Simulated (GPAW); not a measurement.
# Calculated records

## Screening of a field by B/Pt(100)

The cell holds 5 atoms: 4 Pt and 1 B. Its edges and angles: a = 2.772 Å, b = 2.772 Å, c = 20.879 Å, α = 90.0°, β = 90.0°, γ = 90.0°. Vacuum lies along c.

- method: GPAW, PAW setups; slab in vacuum (and 2 further levels or steps)
- program: GPAW 26.7.0
- settings of one run: mode pw, cutoff 500 eV, PBE, k mesh (11, 11), fermi-dirac smearing, smearing width 0.1 eV, nbands 200, dipole on, probe 4.8 Å
- cost: 10 runs, 89 min in all on 1 thread of Arm Neoverse V2, shared host (the runs of this entry)
- notes: The in-plane lattice was kept as typed, which isn’t the functional’s own and leaves some strain; spin-orbit coupling and temperature are left out.
- work function, upper and lower face: 3.963 and 5.636 eV
- dipole along the normal: 0.0711 e Å
- induced dipole per field: 0.407 e Å per V/Å
- out-of-plane polarisability per area, α/(ε0 A): 9.59 Å

The field induces 0.407 e Å per V/Å, a polarisable thickness α/(ε0 A) of 9.59 Å beside 6.89 Å between the outermost nuclei. A perfect conductor would give the distance between its two image planes; a dielectric of thickness t gives t(1 - 1/ε). The two faces differ by 1.7 eV, the step that the slab's dipole makes (e p/(ε0 A) gives 1.7 eV), so the dipole layer is needed.

[Hosts, paths, dates, database ids (printed as entryN), source tags and the programs' standing remarks are cut or masked in the printed files.]
